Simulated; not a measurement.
# The hBN bilayer (AB) between two gates

Wanted: Fermi level and gate voltage of the hBN bilayer (AB) as it is charged.

Method: plane-wave DFT, PBE-D3(BJ), built-in PAW.

**1. The structure**

The cell holds 4 atoms: 2 N and 2 B. Cell: a = 2.512 Å, b = 2.512 Å, c = 37.400 Å, α = 90.0°, β = 90.0°, γ = 120.0°. Regions: layer 1: hBN, 2 atoms (1 N and 1 B); layer 2: hBN, 2 atoms (1 N and 1 B). Vacuum lies along c.

**2. Relaxing the slab**

The starting cell is a guess, so the in-plane lattice and the atoms are relaxed first, with the slab cut off from its images along the normal.

The input, input.yaml:

```yaml
crystal:
  lattice:
    - [2.512, 0.0, 0.0]
    - [-1.256, 2.1754558143, 0.0]
    - [0.0, 0.0, 37.3999999994]
  atoms:
    - { symbol: "N", position: [0.6666666667, 0.3333333333, 0.4572192513] }
    - { symbol: B, position: [0.3333333333, 0.6666666667, 0.4572192513] }
    - { symbol: "N", position: [0.0, 0.0, 0.5427807487] }
    - { symbol: B, position: [0.6666666667, 0.3333333333, 0.5427807487] }
  periodic: [true, true, false]
kpoints:
  mp_grid: { grid: [18, 18, 1] }
hamiltonian:
  xc: pbe
  dispersion: d3bj
scf:
  occupations: { method: fermi_dirac, width: 0.05 }
  convergence: { dr2_threshold: 1.0e-09 }
relax:
  f_tol: 0.004
  max_steps: 90
  cell: {}
output:
  write_potential: true
  write_density: true
  volumetric_format: npy
```

The run is started by

```sh
> dft run input.yaml --threads 4 --pin off --max-ram 8192MiB --backend cpu --events-out ev --progress --plain --runs-dir out
```

Numbers of over 12 decimals in the logs are rounded to 6 here.

Log:

```text
Warning: relax.cell: scf.convergence.dr2_threshold = 1e-9 eV is looser than the 2.29568411292e-10 eV advised for a relaxation that steers and ends on the stress (1e-10 eV for each atom of the cell: 4, times the square of relax.cell.stress_2d_tol = 0.05 N/m over 13.2 Å (the atoms' height at the walk's start and 5 Å past either face), 3.788e-2 GPa, over a crystal's default 0.05). What an SCF threshold leaves in a stress goes as its square root, and in the free energy as the threshold itself, and one threshold admits the most on a small cell: [figures from the program's tests cut] Set scf.convergence.dr2_threshold to 2.29568411292e-10 eV or tighter. [rest of the remark cut]
Engine: dft, x86_64-unknown-linux-gnu
Pseudopotentials: kind: paw
Pseudopotential: N, paw, valence charge 5, recommended cutoff 420 eV (normal), N.paw
Pseudopotential: B, paw, valence charge 3, recommended cutoff 420 eV (normal), B.paw
Functional definition: PBE
  parameter kappa = 0.804
  parameter beta = 0.066725
  exchange = pbe_x(kappa = kappa, mu = beta*pi^2/3)
  correlation = pbe_c(beta = beta)
Crystal: 4 atoms, lattice volume = 204.381 Å³
Basis set: ecut = 420 eV, 3983 PW (Γ), exchange–correlation on 36×36×500 points (8 copies of the dense FFT grid, shifted against one another)
Bands: 12, of which v1, the nominal top of the filled ones, is band 8 counted from 1 (7 counted from 0)
Symmetry: 6 space group operations
Space group: P3m1 (ITA 156), of the structure as read, at distance tolerance 5.9e-5 Å
k-points: 37 of 324 (time reversal used)
Non-local potential: N, projectors of the file, l = 0: 2, l = 1: 2, l = 2: 1
Non-local potential: B, projectors of the file, l = 0: 2, l = 1: 2, l = 2: 1
PAW form: soft (Blöchl's): semilocal exchange-correlation on the pseudo side does not see the compensation charge
PAW one-centre angular grid: N, 110 points (default); XC on 64 Gauss nodes
PAW one-centre angular grid: B, 110 points (default); XC on 64 Gauss nodes
Initial density: superposition of atomic densities (neutral atoms: chi_scale 0, normalization atom), corrected by the library's trained network
Initial wavefunctions: pseudopotential atomic-orbital guess
Functional: x = pbe(κ = 0.804, μ = 0.219515), c = pbe(β = 0.066725)
SCF iter   1: F=—  HF=-1085.250816 eV  |F-HF|=—  |Δ(HF+E_count)|=         —  Δρ=1.18e-3  dr2=1.97e-3  ethr=1.77e-3  ⟨swp⟩=9.8  Hψ=4155  notcnv=0
preconditioner: auto → Resta (q_TF=auto, 1.784 Å⁻¹)  ε∞=1.5  [insulator: Δε(μ)=4.465 eV  Ē_g=14.626 eV  σ=0.050 eV  W_gap=1.00  n_scr=20 (ndim 8)  ℏωp=10.4 eV  f_vac=0.804  D(μ)=0.00/eV (n_scr^D=0)  ε∞_Penn≈1.5  vacuum switching on, ρ_ref=1.6e-2 e/Å³]
SCF iter   2: F=—  HF=-1085.252369 eV  |F-HF|=—  |Δ(HF+E_count)|=   1.55e-3  Δρ=5.49e-4  dr2=2.58e-4  ethr=1.23e-5  ⟨swp⟩=3.3  Hψ=1492  notcnv=0
SCF iter   3: F=—  HF=-1085.252713 eV  |F-HF|=—  |Δ(HF+E_count)|=   3.43e-4  Δρ=2.52e-4  dr2=4.79e-5  ethr=1.62e-6  ⟨swp⟩=2.5  Hψ=824  notcnv=0
SCF iter   4: F=—  HF=-1085.252853 eV  |F-HF|=—  |Δ(HF+E_count)|=   1.40e-4  Δρ=3.84e-5  dr2=2.67e-6  ethr=3.00e-7  ⟨swp⟩=2.7  Hψ=935  notcnv=0
SCF iter   5: F=—  HF=-1085.252848 eV  |F-HF|=—  |Δ(HF+E_count)|=   4.81e-6  Δρ=1.12e-5  dr2=1.62e-7  ethr=1.67e-8  ⟨swp⟩=2.8  Hψ=865  notcnv=0
SCF iter   6: F=—  HF=-1085.252818 eV  |F-HF|=—  |Δ(HF+E_count)|=   3.03e-5  Δρ=2.58e-6  dr2=9.88e-9  ethr=1.01e-9  ⟨swp⟩=3.0  Hψ=846  notcnv=0
SCF iter   7: F=-1085.252818 eV  HF=-1085.252818 eV  |F-HF|=3.07e-9  |Δ(HF+E_count)|=   8.54e-8  Δρ=7.30e-7  dr2=6.80e-10  ethr=6.25e-12  ⟨swp⟩=11.6  Hψ=3375  notcnv=0
SCF 1 converged in 7 iterations: F = -1085.252818 eV  dr2 = 6.80e-10
  greatest PAW one-centre occupation: 0.796 electrons in one spin orbital (limit 2), on the N atom at site 0 (counted from 0), in its partial waves of l = 0
relax step   1: F+E_penalty+E_count = -1085.25281786 eV  Δ(F+E_penalty+E_count) = +0.000e0 eV  max|allowed force component| = 5.611e-2 eV/Å  Δτ_max = 0.0000 Å  P = -1.276 N/m  Ω = 204.381 Å³  fix = [c, alpha, beta]  reactions: c -0.000 N/m  (7 SCF iters, accepted)
Crystal: 4 atoms, lattice volume = 203.943 Å³
Initial density: handed on by an earlier stage of this run
Initial wavefunctions: those handed on with the density
SCF iter   1: F=—  HF=-1085.577136 eV  |F-HF|=—  |Δ(HF+E_count)|=         —  Δρ=2.29e-2  dr2=1.20e0  ethr=3.10e-3  ⟨swp⟩=8.9  Hψ=3588  notcnv=0
preconditioner: auto → Resta (q_TF=auto, 1.785 Å⁻¹)  ε∞=1.5  [insulator: Δε(μ)=4.564 eV  Ē_g=14.792 eV  σ=0.050 eV  W_gap=1.00  n_scr=20 (ndim 8)  ℏωp=10.4 eV  f_vac=0.789  D(μ)=0.00/eV (n_scr^D=0)  ε∞_Penn≈1.5  vacuum switching on, ρ_ref=1.6e-2 e/Å³]
SCF iter   2: F=—  HF=-1085.261231 eV  |F-HF|=—  |Δ(HF+E_count)|=   3.16e-1  Δρ=7.86e-3  dr2=9.86e-2  ethr=3.10e-3  ⟨swp⟩=4.3  Hψ=1383  notcnv=0
SCF iter   3: F=—  HF=-1085.249497 eV  |F-HF|=—  |Δ(HF+E_count)|=   1.17e-2  Δρ=4.13e-3  dr2=1.83e-2  ethr=6.16e-4  ⟨swp⟩=4.5  Hψ=1064  notcnv=0
SCF iter   4: F=—  HF=-1085.251516 eV  |F-HF|=—  |Δ(HF+E_count)|=   2.02e-3  Δρ=4.80e-4  dr2=4.21e-4  ethr=1.14e-4  ⟨swp⟩=3.7  Hψ=1060  notcnv=0
SCF iter   5: F=—  HF=-1085.251554 eV  |F-HF|=—  |Δ(HF+E_count)|=   3.77e-5  Δρ=1.77e-4  dr2=1.87e-4  ethr=2.63e-6  ⟨swp⟩=3.2  Hψ=1030  notcnv=0
SCF iter   6: F=—  HF=-1085.251504 eV  |F-HF|=—  |Δ(HF+E_count)|=   4.98e-5  Δρ=6.44e-5  dr2=2.42e-5  ethr=1.17e-6  ⟨swp⟩=2.5  Hψ=663  notcnv=0
SCF iter   7: F=—  HF=-1085.251425 eV  |F-HF|=—  |Δ(HF+E_count)|=   7.84e-5  Δρ=1.12e-5  dr2=9.07e-7  ethr=1.51e-7  ⟨swp⟩=2.9  Hψ=843  notcnv=0
SCF iter   8: F=—  HF=-1085.251393 eV  |F-HF|=—  |Δ(HF+E_count)|=   3.27e-5  Δρ=2.44e-6  dr2=1.01e-8  ethr=5.67e-9  ⟨swp⟩=2.6  Hψ=769  notcnv=0
SCF iter   9: F=—  HF=-1085.251393 eV  |F-HF|=—  |Δ(HF+E_count)|=   3.89e-9  Δρ=9.77e-7  dr2=1.69e-9  ethr=6.25e-12  ⟨swp⟩=11.4  Hψ=3469  notcnv=0
SCF iter  10: F=-1085.251393 eV  HF=-1085.251393 eV  |F-HF|=2.69e-10  |Δ(HF+E_count)|=  2.55e-10  Δρ=4.63e-7  dr2=3.85e-10  ethr=6.25e-12  ⟨swp⟩=9.2  Hψ=2711  notcnv=0
SCF 2 converged in 10 iterations: F = -1085.251393 eV  dr2 = 3.85e-10
relax step   2: F+E_penalty+E_count = -1085.25139278 eV  Δ(F+E_penalty+E_count) = +1.425e-3 eV  max|allowed force component| = 5.395e-2 eV/Å  Δτ_max = 0.1914 Å  P = -0.404 N/m  Ω = 203.943 Å³  energy of the carried Pulay correction = +2.730e-4 eV  fix = [c, alpha, beta]  (10 SCF iters, rejected (line search))
Crystal: 4 atoms, lattice volume = 201.929 Å³
Basis set: ecut = 420 eV, 3887 PW (Γ), exchange–correlation on 36×36×500 points (8 copies of the dense FFT grid, shifted against one another)
SCF iter   1: F=—  HF=-1085.523509 eV  |F-HF|=—  |Δ(HF+E_count)|=         —  Δρ=2.10e-2  dr2=1.00e0  ethr=3.10e-3  ⟨swp⟩=9.3  Hψ=3646  notcnv=0
preconditioner: auto → Resta (q_TF=auto, 1.788 Å⁻¹)  ε∞=1.5  [insulator: Δε(μ)=4.509 eV  Ē_g=15.121 eV  σ=0.050 eV  W_gap=1.00  n_scr=20 (ndim 8)  ℏωp=10.5 eV  f_vac=0.814  D(μ)=0.00/eV (n_scr^D=0)  ε∞_Penn≈1.5  vacuum switching on, ρ_ref=1.7e-2 e/Å³]
SCF iter   2: F=—  HF=-1085.261851 eV  |F-HF|=—  |Δ(HF+E_count)|=   2.62e-1  Δρ=7.24e-3  dr2=8.58e-2  ethr=3.10e-3  ⟨swp⟩=4.0  Hψ=1369  notcnv=0
SCF iter   3: F=—  HF=-1085.251521 eV  |F-HF|=—  |Δ(HF+E_count)|=   1.03e-2  Δρ=3.86e-3  dr2=1.53e-2  ethr=5.36e-4  ⟨swp⟩=3.9  Hψ=1079  notcnv=0
SCF iter   4: F=—  HF=-1085.252201 eV  |F-HF|=—  |Δ(HF+E_count)|=   6.80e-4  Δρ=5.67e-4  dr2=3.34e-4  ethr=9.59e-5  ⟨swp⟩=3.7  Hψ=1030  notcnv=0
SCF iter   5: F=—  HF=-1085.252308 eV  |F-HF|=—  |Δ(HF+E_count)|=   1.07e-4  Δρ=2.14e-4  dr2=7.44e-5  ethr=2.09e-6  ⟨swp⟩=3.2  Hψ=933  notcnv=0
SCF iter   6: F=—  HF=-1085.252261 eV  |F-HF|=—  |Δ(HF+E_count)|=   4.71e-5  Δρ=2.57e-5  dr2=1.44e-6  ethr=4.65e-7  ⟨swp⟩=2.5  Hψ=782  notcnv=0
SCF iter   7: F=—  HF=-1085.252228 eV  |F-HF|=—  |Δ(HF+E_count)|=   3.27e-5  Δρ=8.04e-6  dr2=7.11e-8  ethr=9.03e-9  ⟨swp⟩=3.0  Hψ=929  notcnv=0
SCF iter   8: F=—  HF=-1085.252228 eV  |F-HF|=—  |Δ(HF+E_count)|=   8.84e-8  Δρ=2.57e-6  dr2=1.22e-8  ethr=4.44e-10  ⟨swp⟩=2.8  Hψ=825  notcnv=0
SCF iter   9: F=-1085.252228 eV  HF=-1085.252228 eV  |F-HF|=3.26e-10  |Δ(HF+E_count)|=  9.98e-10  Δρ=5.87e-7  dr2=4.14e-10  ethr=6.25e-12  ⟨swp⟩=8.4  Hψ=3500  notcnv=0
SCF 3 converged in 9 iterations: F = -1085.252228 eV  dr2 = 4.14e-10
  greatest PAW one-centre occupation: 0.798 electrons in one spin orbital (limit 2), on the N atom at site 0 (counted from 0), in its partial waves of l = 0
relax step   3: F+E_penalty+E_count = -1085.25222819 eV  Δ(F+E_penalty+E_count) = +5.897e-4 eV  max|allowed force component| = 2.054e-2 eV/Å  Δτ_max = 0.0198 Å  P = +3.144 N/m  Ω = 201.929 Å³  energy of the carried Pulay correction = +1.535e-3 eV  fix = [c, alpha, beta]  (9 SCF iters, rejected (line search))
[...]
relax step   4: F+E_penalty+E_count = -1085.25486645 eV  Δ(F+E_penalty+E_count) = -2.049e-3 eV  max|allowed force component| = 2.756e-2 eV/Å  Δτ_max = 0.0117 Å  P = -0.308 N/m  Ω = 203.833 Å³  energy of the carried Pulay correction = +3.415e-4 eV  fix = [c, alpha, beta]  reactions: c -0.000 N/m  (7 SCF iters, accepted)
[...]
relax step   5: F+E_penalty+E_count = -1085.25709163 eV  Δ(F+E_penalty+E_count) = -2.225e-3 eV  max|allowed force component| = 9.334e-3 eV/Å  Δτ_max = 0.0437 Å  P = -0.002 N/m  Ω = 203.674 Å³  energy of the carried Pulay correction = +4.411e-4 eV  fix = [c, alpha, beta]  reactions: c -0.000 N/m  (8 SCF iters, accepted)
[...]
relax step   6: F+E_penalty+E_count = -1085.25721691 eV  Δ(F+E_penalty+E_count) = -1.253e-4 eV  max|allowed force component| = 1.415e-2 eV/Å  Δτ_max = 0.0129 Å  P = -0.027 N/m  Ω = 203.692 Å³  energy of the carried Pulay correction = +4.295e-4 eV  fix = [c, alpha, beta]  reactions: c -0.000 N/m  (8 SCF iters, accepted)
[...]
relax step   7: F+E_penalty+E_count = -1085.25724436 eV  Δ(F+E_penalty+E_count) = -2.745e-5 eV  max|allowed force component| = 5.328e-4 eV/Å  Δτ_max = 0.0045 Å  P = +0.007 N/m  Ω = 203.674 Å³  energy of the carried Pulay correction = +4.409e-4 eV  fix = [c, alpha, beta]  reactions: c +0.000 N/m  (7 SCF iters, accepted)
Initial wavefunctions: pseudopotential atomic-orbital guess (no wavefunctions were taken with the density)
iter 1 solved again at ethr=1.68e-7 eV; its pass at ethr=3.10e-3 eV (dr2=2.69e-5 eV) is discarded
SCF iter   1: F=—  HF=-1085.256896 eV  |F-HF|=—  |Δ(HF+E_count)|=         —  Δρ=8.97e-6  dr2=2.09e-8  ethr=1.68e-7  ⟨swp⟩=5.5  Hψ=6398  notcnv=0
preconditioner: auto → Resta (q_TF=auto, 1.785 Å⁻¹)  ε∞=1.5  [insulator: Δε(μ)=4.493 eV  Ē_g=14.749 eV  σ=0.050 eV  W_gap=1.00  n_scr=20 (ndim 8)  ℏωp=10.4 eV  f_vac=0.801  D(μ)=0.00/eV (n_scr^D=0)  ε∞_Penn≈1.5  vacuum switching on, ρ_ref=1.6e-2 e/Å³]
SCF iter   2: F=—  HF=-1085.256822 eV  |F-HF|=—  |Δ(HF+E_count)|=   7.47e-5  Δρ=4.43e-6  dr2=4.96e-9  ethr=1.31e-10  ⟨swp⟩=3.7  Hψ=1096  notcnv=0
SCF iter   3: F=-1085.256822 eV  HF=-1085.256822 eV  |F-HF|=2.05e-10  |Δ(HF+E_count)|=   1.66e-8  Δρ=1.01e-6  dr2=9.29e-10  ethr=6.25e-12  ⟨swp⟩=13.8  Hψ=4157  notcnv=0
SCF 8 converged in 3 iterations: F = -1085.256822 eV  dr2 = 9.29e-10
relax step   8: F+E_penalty+E_count = -1085.25682159 eV  Δ(F+E_penalty+E_count) = +4.228e-4 eV  max|allowed force component| = 5.423e-4 eV/Å  Δτ_max = 0.0000 Å  P = -0.008 N/m  Ω = 203.674 Å³  fix = [c, alpha, beta]  reactions: c -0.000 N/m  stress off target by 7.64e-3 N/m on what of the cell is left free  SCF on the basis re-selected at this cell (its energy is not comparable with the rows above)  (3 SCF iters)
basis re-selected at this cell: Δ(F+E_penalty+E_count) = +4.228e-4 eV, ΔP = -0.015 N/m vs the last step (what re-selecting the basis moved, of the pressure what is left beyond the Pulay correction that the steps carried, after the strain that the cell walked since its last selection, with what the two solves' SCF thresholds leave and, on support functions, any second-order correction that the steps lacked; it is no m [...]
WARN: The output density's exchange-correlation potential varies sharply where the density is thin. Do not read a vacuum level from v_tot or v_xc, or from such a field of the output density. On a cell that repeats whose density bears no net charge and no dipole along the vacuum's axis use v_es (v_loc + v_h of the components); under efield.dipole_correction with no amplitude use v_es + v_field, which holds any externa [...]
SCF converged after 3 iterations
Free energy (F): -1085.256822 eV
Harris-Foulkes:  -1085.256822 eV  (|F-HF|=2.05e-10)
Internal energy: -1085.256822 eV  (E = F + TS)
E sigma→0 (E₀):  -1085.256822 eV
Fermi energy:    -3.567933 eV
--- Per-component energies (eV) ---
  E_band       = -207.408531
  E_kinetic    = 366.221061
  E_local      = -32009.157437  (includes V_loc(G=0)·N_el)
  E_nonlocal   = 115.541281
  E_hartree    = 15797.063343
  E_xc         = -184.217218
  E_vxc        = -228.518467  (∫ρ·V_xc dr)
  E_paw        = -413.580826  (= ΣΔE_a)
  E_vpaw       = -45.623005  (= ΣTr[D̂ρ^β])
  E_aug_tail   = 0.000198  (compensation charges beyond the density's cutoff)
  E_ewald      = 15243.295505
  E_disp       = -0.422730  (pairwise vdW)
  E_smearing   = -0.000000  (= −TS)
  E_closure    = 0.000000  (closes the sum)
  Σ components = -1085.256822   (vs F -1085.256822, Δ=0.00e0)
--- Forces (eV/Å), atoms counted from 1 ---
  atom   1  N     -0.00000000    -0.00000000    -0.00054965
  atom   2  B      0.00000000     0.00000000     0.00038010
  atom   3  N     -0.00000000    -0.00000000     0.00008223
  atom   4  B      0.00000000     0.00000000     0.00005803
  max |Σ_I F_I| component: 2.93e-5 eV/Å
--- 2D stress c σ (N/m, compression-positive) ---
       -0.007644      -0.000000      -0.000000
       -0.000000      -0.007644      -0.000000
       -0.000000      -0.000000      -0.000000
  P = ½ c Tr σ = -0.0076 N/m
--- Band table (eV; the first three rows and the last of 37) ---
  k-point 0: bands = [... 4 lower, -7.2323, -7.2323, -7.1243, -7.1243, -1.0410 (-1.0410°), -0.5527 (-0.5529°), 0.1542, 0.2837]
  k-point 1: bands = [... 4 lower, -7.4871, -7.3792, -7.3503, -7.2421, -0.9367 (-0.9367°), -0.4566 (-0.4568°), 0.2530, 0.3820]
  k-point 2: bands = [... 4 lower, -8.1890, -8.0807, -7.6712, -7.5626, -0.6338 (-0.6338°), -0.1719 (-0.1721°), 0.5482, 0.6762]
  k-point 36: bands = [... 4 lower, -13.0453, -12.9453, -5.9180, -5.7954, -1.2554, -1.0901, 6.3156, 6.5074]
  ° read free of the cell's end (the report's vacuum.weakly_bound_levels)
--- Relaxed structure (7 steps of the walk, 5 accepted, 1 SCFs on fresh bases) ---
  F+E_penalty+E_count = -1085.25682159 eV   max|allowed force component| = 5.423e-4 eV/Å   (the final SCF, on the basis selected at the relaxed cell)
  cell:  # Å, volume = 203.6739 Å³
    - [2.507648, 0, 0]
    - [-1.253824, 2.171687, 0]
    - [0, 0, 37.3999999994]
  atoms:
    - { symbol: N, position: [0.666667, 0.333333, 0.455335] }
    - { symbol: B, position: [0.333333, 0.666667, 0.455359] }
    - { symbol: N, position: [2.096117063317471e-17, -9.25185853848912e-17, 0.544674] }
    - { symbol: B, position: [0.666667, 0.333333, 0.544632] }
```

Wall time 96 s (4 threads of Intel Xeon at 2.50GHz (Skylake/Cascade Lake), shared host); peak memory 0.53 GiB.

Step by step:

| step | energy less that of the first step (eV) | largest force component (eV/Å) | volume (Å³) |
| --- | --- | --- | --- |
| 1 | 0.0000 | 0.0561 | 204.38 |
| 2 | 0.0014 | 0.0540 | 203.94 |
| 3 | 0.0006 | 0.0205 | 201.93 |
| 4 | -0.0020 | 0.0276 | 203.83 |
| 5 | -0.0043 | 0.0093 | 203.67 |
| 6 | -0.0044 | 0.0142 | 203.69 |
| 7 | -0.0044 | 0.0005 | 203.67 |
| 8* | -0.0040 | 0.0005 | 203.67 |

Relaxation steps marked * repeat the geometry before them on a plane-wave basis chosen anew for their cell, so energy and pressure can jump there. Relaxation steps 2, 3 were tried and not accepted.

The run keeps the 6 symmetry operations that it works with, so distortions that break them were not tested.

| cell as run | before | after | change |
| --- | --- | --- | --- |
| a (Å) | 2.512 | 2.508 | -0.2 % |
| b (Å) | 2.512 | 2.508 | -0.2 % |

The atoms that moved most (Å, along periodic axes as changes of fractional coordinates times the final cell, across vacuum about the mean position):

| atom | dx | dy | dz | length |
| --- | --- | --- | --- | --- |
| N3 | 0.000 | 0.000 | 0.071 | 0.071 |
| N1 | 0.000 | 0.000 | -0.070 | 0.070 |
| B2 | 0.000 | 0.000 | -0.070 | 0.070 |
| B4 | 0.000 | 0.000 | 0.069 | 0.069 |

Final coordinates:

```xyz
4
Lattice="2.5076 0.0000 0.0000 -1.2538 2.1717 0.0000 0.0000 0.0000 37.4000" Properties=species:S:1:pos:R:3
N     1.2538    0.7239   17.0295
B     0.0000    1.4478   17.0304
N     0.0000    0.0000   20.3708
B     1.2538    0.7239   20.3692
```

Numbers from this step:

- gap on the k-mesh: 4.493 eV

The lattice constant a goes from 2.512 to 2.508 Å.

[end of part 1 of 3]

[Logs are printed without paths, hosts, clocks, repeated set-up lines and the standing remarks that a program may print on its own settings, such as how far it seeks lower states.]

[Hosts, paths, dates, database ids (printed as entryN), source tags and the programs' standing remarks are cut or masked in the printed files.]

[Maps of the electrostatic potential energy from the program leave out the sawtooth potential of an applied field or a dipole correction, so their vacuum need not be flat; planar profiles and work functions include it.]
